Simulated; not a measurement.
# Barriers and T(E) in SiC/Be2C/TaC, part 3 of 5

Is SiC/Be2C/TaC a contact for electrons or for holes? The semiconductor is SiC zinc blende(111), undoped, with its far face capped by hydrogen, and the metal is TaC rock salt(111), with Be2C fluorite(111) between them (whole trilayers). After relaxation the nearest pair at the metal is C–Be at 2.22 Å, at a slant. The common net has a side of 3.097 Å, which strains the semiconductor by +0.0 %, the layer between by +1.1 % and the metal by -2.2 %, against typed lattice constants near PBE's. The first steps treat the bulk crystals alone.

PBE DFT, plane waves, PAW files (the session's first sound run).

So far. Step 4 (Relaxing the interfaces): The largest force component on a free atom ends at 0.033 eV/Å. The work functions of the outer faces are 3.08 and 6.98 eV.

**5. The contact's transmission, atomic planes in the barrier 6, gap between the electrodes 7.66 Å**

This step: PBE DFT, plane waves, PAW files; ballistic transmission by layer matching between semi-infinite leads.

System of this step: SiC/Be2C/TaC. The cell holds 34 atoms: 16 C, 7 Si, 4 Be, 6 Ta and 1 H. Cell: a = 3.097 Å, b = 3.097 Å, c = 54.169 Å, α = 90.0°, β = 90.0°, γ = 120.0°. Regions: left electrode, 14 atoms (7 C and 7 Si); barrier, 6 atoms (4 Be and 2 C); right electrode, 13 atoms (7 C and 6 Ta). Vacuum lies along c.

The semiconductor is one lead and the metal the other. The lead's open channels mark its band edges against the Fermi level.

File input.yaml:

```yaml
crystal:
  lattice:
    - [3.097, 0.0, 0.0]
    - [-1.5485, 2.6820806755, 0.0]
    - [0.0, 0.0, 54.1692280286]
  atoms:
    - { symbol: C, position: [0.66666667, 0.33333333, 0.1495313907] }
    - { symbol: Si, position: [0.0, 0.0, 0.1612005497] }
    - { symbol: C, position: [0.0, 0.0, 0.1962123666] }
    - { symbol: Si, position: [0.33333333, 0.66666667, 0.2078815256] }
    - { symbol: C, position: [0.33333333, 0.66666667, 0.2428933426] }
    - { symbol: Si, position: [0.66666667, 0.33333333, 0.2545625016] }
    - { symbol: C, position: [0.66666667, 0.33333333, 0.2895743185] }
    - { symbol: Si, position: [0.0, 0.0, 0.3012434775] }
    - { symbol: C, position: [0.0, 0.0, 0.3362552945] }
    - { symbol: Si, position: [0.33333333, 0.66666667, 0.3479244535] }
    - { symbol: C, position: [0.33333333, 0.66666667, 0.3829362704] }
    - { symbol: Si, position: [0.66666667, 0.33333333, 0.3946054294] }
    - { symbol: C, position: [0.66666667, 0.33333333, 0.4297708953] }
    - { symbol: Si, position: [0.0, 0.0, 0.441244259] }
    - { symbol: Be, position: [0.33333333, 0.66666667, 0.485066018] }
    - { symbol: C, position: [0.66666667, 0.33333333, 0.4954367833] }
    - { symbol: Be, position: [0.0, 0.0, 0.5064052154] }
    - { symbol: Be, position: [0.66666667, 0.33333333, 0.531238047] }
    - { symbol: C, position: [0.0, 0.0, 0.5389862872] }
    - { symbol: Be, position: [0.33333333, 0.66666667, 0.5583170886] }
    - { symbol: C, position: [0.66666667, 0.33333333, 0.582622346] }
    - { symbol: Ta, position: [0.0, 0.0, 0.6037248369] }
    - { symbol: C, position: [0.33333333, 0.66666667, 0.6285011406] }
    - { symbol: Ta, position: [0.66666667, 0.33333333, 0.6527285607] }
    - { symbol: C, position: [0.0, 0.0, 0.6769559808] }
    - { symbol: Ta, position: [0.33333333, 0.66666667, 0.7011834008] }
    - { symbol: C, position: [0.66666667, 0.33333333, 0.7254108209] }
    - { symbol: Ta, position: [0.0, 0.0, 0.749638241] }
    - { symbol: C, position: [0.33333333, 0.66666667, 0.7738656611] }
    - { symbol: Ta, position: [0.66666667, 0.33333333, 0.7980930811] }
    - { symbol: C, position: [0.0, 0.0, 0.8223205012] }
    - { symbol: Ta, position: [0.33333333, 0.66666667, 0.8465479213] }
    - { symbol: C, position: [0.66666667, 0.33333333, 0.8707753414] }
    - { symbol: H, position: [0.66666667, 0.33333333, 0.1292246586] }
kpoints:
  mp_grid: { grid: [12, 12, 1] }
scf:
  occupations: { method: fermi_dirac, width: 0.1 }
  max_iter: 150
hamiltonian:
  xc: pbe
efield:
  axis: 3
  dipole_correction: true
output:
  transmission:
    kmesh: [18, 18]
    e_range: [-2.5, 2.5]
    de: 0.05
    leads: [[5, 7], [26, 28]]
  dos: { projected: true, e_range: [-6, 5], de: 0.05 }
  write_potential: true
  write_density: true
  volumetric_format: npy
  elf: true
```

Run with:

```sh
$ dft run input.yaml --threads 4 --pin off --max-ram 16384MiB --backend cpu --events-out ev --progress --plain --runs-dir out
```

Numbers of over 12 decimals in the logs are rounded to 6 here.

The log of the run:

```text
[...]
Crystal: 34 atoms, lattice volume = 449.951 Å³
Basis set: ecut = 420 eV, 8773 PW (Γ)
Bands: 124, of which v1, the nominal top of the filled ones, is band 90 counted from 1 (89 counted from 0)
Symmetry: 6 space group operations
[...]
k-points: 19 of 144 (time reversal used)
[...]
SCF iter   1: F=—  HF=-68449.963864 eV  |F-HF|=—  |Δ(HF+E_count)|=         —  Δρ=1.06e-2  dr2=8.79e1  ethr=1.77e-3  p=-0.237 e·Å  D=-9.53e-2 V/Å  ΔV_dip=5.16 eV  dr2_dipole=5.72e1  V_vac-E_F(+/−)=6.40/1.20 eV  ⟨swp⟩=9.0  Hψ=13177  notcnv=0  defer=108
[...]
SCF iter  15: F=-68449.053460 eV  HF=-68449.053460 eV  |F-HF|=2.35e-8  |Δ(HF+E_count)|=   5.02e-9  Δρ=2.03e-6  dr2=4.13e-8  ethr=5.59e-11  p=-0.152 e·Å  D=-6.11e-2 V/Å  ΔV_dip=3.31 eV  dr2_dipole=4.60e-10  V_vac-E_F(+/−)=6.66/3.35 eV  ⟨swp⟩=19.4  Hψ=10550  notcnv=0
WARN: efield: at this solve's end the planar-averaged density reaches 2.45e-5 e/Å³ inside the ramp window [0.9315, 0.0685] (bound 1e-5 e/Å³); by the running means of the window's planes the mean density over a ramp is at most 2.30e-5 e/Å³, which is held to the bound (the quickstart, § The vacuum guard, A window that rings); the window's nearer edge stands 3.29 Å from this solve's nearest atom along the axis. Its work [...]
SCF 1 converged in 15 iterations: F = -68449.053460 eV  dr2 = 4.13e-8
[...]
transmission: 155 of 1517 steps passed
transmission: 307 of 1517 steps passed
[...]
transmission: 1517 of 1517 steps passed
WARN: The output density's exchange-correlation potential varies sharply where the density is thin. Do not read a vacuum level from v_tot or v_xc, or from such a field of the output density. On a cell that repeats whose density bears no net charge and no dipole along the vacuum's axis use v_es (v_loc + v_h of the components); under efield.dipole_correction with no amplitude use v_es + v_field, which holds any externa [...]
SCF converged after 15 iterations
Free energy (F): -68449.053460 eV
[...]
Internal energy: -68448.801371 eV  (E = F + TS)
E sigma→0 (E₀):  -68448.927416 eV
Entropy (-TS):   -0.252089 eV (-7.414 meV/atom)
Fermi energy:    8.771404 eV
Dipole field:    D = -0.061067 V/Å  (p = -0.151848 e·Å, saw-weighted, corrected)
Work function:   Φ+ = 6.6610 eV   Φ− = 3.3533 eV
[...]
Vacuum region:   at the solve's end the planar-averaged density reaches 2.45e-5 e/Å³ inside the ramp window [0.9315, 0.0685] (bound 1e-5 e/Å³); by the running means of the window's planes the mean density over a ramp is at most 2.30e-5 e/Å³, which is held to the bound (the quickstart, § The vacuum guard, A window that rings)
[...]
--- Band table (eV; the first three rows and the last of 19) ---
  k-point 0: bands = [... 86 lower, 8.6402, 8.6402, 8.9877, 9.2078, 9.2078, 9.4141, 9.4141, 9.5293, ... 30 higher]
  k-point 1: bands = [... 86 lower, 8.6735, 8.7859, 9.0095, 9.2983, 9.3073, 9.3927, 9.6395, 9.7090, ... 30 higher]
  k-point 2: bands = [... 86 lower, 8.1479, 8.3557, 8.7118, 8.9048, 9.0238, 9.5231, 9.6217, 9.7971, ... 30 higher]
  k-point 18: bands = [... 86 lower, 8.1023, 8.1486, 8.8642, 9.8442, 9.8521, 9.8837, 10.2356, 10.4513, ... 30 higher]
--- Transmission ---
  basis      : 73 plane waves across, 41 finite elements along
  points     : 37, standing for a mesh of 18 x 18
  energies   : 101 from -2.500000 to 2.500000 eV about the Fermi level, 0.050000 eV apart; the leads are filled to 0.000000 eV, and channels, transmission and decay are at 0.000000 eV
  crystal 0  : C1Si1, at the sites [5, 7], period 2.5287 Å, over 17.70 Å; its Hamiltonian steps by up to 13.0 meV
    offset         : up to 0.0000 Å between an atom of the period and one for which it stands
    channels       : 0.000000e0 a spin
    conductance    : none, the energies end too early or step too widely for 300 K: set another output.transmission.e_range or a lower de, or, where they end at an eighth of basis.ecutwfc, a higher one
    slowest decay  : 0.1812 /Å at (0.5000, 0.0000)
  crystal 1  : C1Ta1, at the sites [26, 28], period 2.6248 Å, over 14.44 Å; its Hamiltonian steps by up to 71.7 meV: too much for a lead, lay more layers or, if its atoms are ordered, name the step of that order
[...]
channels       : 1.203704e0 a spin
[...]
slowest decay  : 0.3066 /Å at (0.3333, 0.3333)
  junction   : crystal 0 to crystal 1, 16.95 to 38.11 Å
    transmission   : 0.000000e0 a spin
[...]
```

The job ended after 3.1 min (4 threads of Arm Neoverse V1, shared host; peak memory 2.1 GiB; 12 min of CPU time).

This step gave:

```yaml
free_energy: -68449.0535 eV
fermi_energy: 8.771 eV
level_to_which_the_leads_are_filled: 0 eV from the Fermi level
transmission_at_the_fermi_level_a_spin_zone_mean: 0
channels_of_the_lower_lead: 0
channels_of_the_upper_lead: 1.204
potential_step_in_the_lower_lead: 13 meV
potential_step_in_the_upper_lead: 71.7 meV
```

One spin. Table of transmission, zone mean by energy, zero at the Fermi level:

```
energy (eV)  transmission, zone mean
      -2.50                   0.0944
      -2.35                   0.0634
      -2.15                   0.0306
      -2.05                   0.0537
      -2.00                   0.0429
      -1.85                   0.0504
      -1.80                   0.0452
      -1.65                   0.0246
      -1.60                   0.0674
      -1.45                   0.0194
      -1.30                   0.0167
      -1.10                   0.0172
      -0.95                  0.00442
      -0.80                        0
      -0.60                        0
      -0.45                        0
      -0.25                        0
      -0.10                        0
       0.00                        0
       0.10                        0
       0.25                        0
       0.45                        0
       0.60                   2.2e-4
       0.80                  0.00173
       0.95                  0.00248
       1.10                  0.00460
       1.30                  0.00684
       1.45                  0.00863
       1.65                   0.0124
       1.80                   0.0175
       2.00                   0.0229
       2.05                   0.0275
       2.15                   0.0232
       2.35                   0.0399
       2.40                   0.0453
       2.50                   0.0374
```

One spin. Open channels, zone mean against energy, zero at the Fermi level:

```
energy (eV)  lower lead  upper lead
     -2.400        1.52       0.407
     -2.200        1.35       0.333
     -2.000        1.21       0.333
     -1.800       0.972       0.361
     -1.600       0.657       0.552
     -1.400       0.472       0.664
     -1.200       0.306       0.830
     -1.000       0.157       0.861
     -0.800           0       0.972
     -0.600           0        1.02
     -0.400           0        1.06
     -0.200           0        1.13
      0.000           0        1.20
      0.200           0        1.30
      0.400           0        1.37
      0.600     0.00926        1.43
      0.800      0.0648        1.45
      1.000       0.120        1.65
      1.200       0.139        1.78
      1.400       0.176        1.80
      1.600       0.269        1.64
      1.800       0.306        1.88
      2.000       0.343        2.10
      2.200       0.472        2.14
      2.400       0.528        2.27
```

Projected DOS an atom over height of the atomic layer and energy from the Fermi level. Layers: H C Si C Si C Si C Si C Si C Si C Si Be C Be BeC Be C Ta C Ta C Ta C Ta C Ta C Ta C; projections on atoms miss part of the total, and the computed bands can run out at the top of the range; a column is the mean of 3 neighbouring layers, the last of those left over.

Ten even steps from '_' (0.00 states/eV) to '@' (1.58 states/eV), each cell a mean:
```
....::....____==..::==
..........____##--++--
....::....____**==**::
..______..____==--++::
____..__..____++--**--
________..____==--==::
______________--::--::
______________::::--..
______________::..::..
________..__......::::
________::..--....::==
________....::......--
__..__..____........==
..::..::....::....__::
::--::--::::........::
::--::--::..........==
::==--==::::::::......
..--------..::--::::::
..--::--::....++======
::::::::::..::%%@@@@==
::::::::::..::--**++::
::::::::......::::::..
```
Columns: height of the atomic layer (Å) from 7.94 to 45.9 (not evenly spaced); rows upwards: energy from the Fermi level (eV) from -6 to 5.

Electrostatic potential energy in the ca plane at fractional y = 0.333, with atoms of C and Si and Be and Ta and H within 0.2 Å of it. With pseudopotentials it is smooth inside the atoms' cores, unlike the true potential.

Values in eV, 5 rows by 16 columns, each cell a mean:
```
 14  14  14  14  14  13  11   4  -5  10  11   9   9 -14  -7  -5
 14  14  14  14  13  13   3 -25 -30  11  12  11   8 -34 -24 -31
 14  14  14  14  14  13  11   3  -6  11  11   9   9 -15  -8  -6
 14  14  14  14  14  13  13  12   4   6   7   2  10   7   9   9
 14  14  14  14  14  13  13  12   4   6   7   2  10   7   9   9
```
Columns run along c (16.0 Å, from fractional 0.00 to 0.30 of the cell; values clipped at the 3rd and 97th percentile), rows up along a (3.1 Å). Atoms in or near the plane, at fractional coordinates: C at (0.15, 0.67), Si at (0.25, 0.67), C at (0.29, 0.67), H at (0.13, 0.67).

ELF in the ca plane at fractional y = 0.333, with atoms of C and Si and Be and Ta and H within 0.2 Å of it. It is the smooth field of the valence electrons, not physical close to the nuclei.

Values in units of 1e-1, 5 rows by 16 columns, each cell a mean:
```
0.0 0.0 0.0 0.0 0.1 4.1 8.2 7.0 6.8 1.4 3.5 1.8 4.4 4.6 6.5 7.5
0.0 0.0 0.0 0.0 0.4 6.9 9.9 4.9 5.2 0.5 0.7 0.6 2.3 2.5 8.4 3.5
0.0 0.0 0.0 0.0 0.1 4.1 8.2 6.8 6.7 1.3 3.4 1.8 4.3 4.5 6.5 7.3
0.0 0.0 0.0 0.0 0.0 0.3 1.3 4.2 5.0 4.4 8.2 4.3 5.5 6.1 2.1 5.5
0.0 0.0 0.0 0.0 0.0 0.2 1.1 4.1 4.9 4.5 8.3 4.3 5.5 6.1 1.9 5.4
```
Columns run along c (16.0 Å, from fractional 0.01 to 0.30 of the cell), rows up along a (3.1 Å). Atoms in or near the plane, at fractional coordinates: C at (0.15, 0.67), Si at (0.25, 0.67), C at (0.29, 0.67), H at (0.13, 0.67).

Valence density in the ca plane at fractional y = 0.333, with atoms of C and Si and Be and Ta and H within 0.2 Å of it. It is the smooth field of the valence electrons, not physical close to the nuclei.

Ten even steps from '0' (0.1 e/Å³) to '9' (1.8 e/Å³), each cell a mean:
```
00011100012211113442100002343111111100134321
00000000001101247973100013796311011001379731
00000000001001359984100014897410000001489841
00000000011111236873100013686311011001368631
00011100012221112432100001343111111100133321
01133210012210001121100001111001122100011123
01244311112210000111100000111001122210000135
01123210012210001121100001121101122100011223
```
Columns run along c (16.0 Å, from fractional 0.32 to 0.61 of the cell), rows up along a (3.1 Å). Atoms in or near the plane, at fractional coordinates: Si at (0.39, 0.67), C at (0.43, 0.67), C at (0.50, 0.67), Be at (0.53, 0.67), C at (0.58, 0.67).

The semiconductor's channels close between -0.90 and +0.55 eV. In the worse lead the potential repeats within 72 meV, which the program flags as too much for a lead, so the metal lead, which has this step, is on the short side. At one or more of this run's solves the program warned of density in the dipole ramp over its bound, where dipole, forces and levels can be off.

(Continued in part 4 of 5.)

[Logs are printed without paths, hosts, clocks, repeated set-up lines and the standing remarks that a program may print on its own settings, such as how far it seeks lower states.]

[Hosts, paths, dates, database ids (printed as entryN), source tags and the programs' standing remarks are cut or masked in the printed files.]
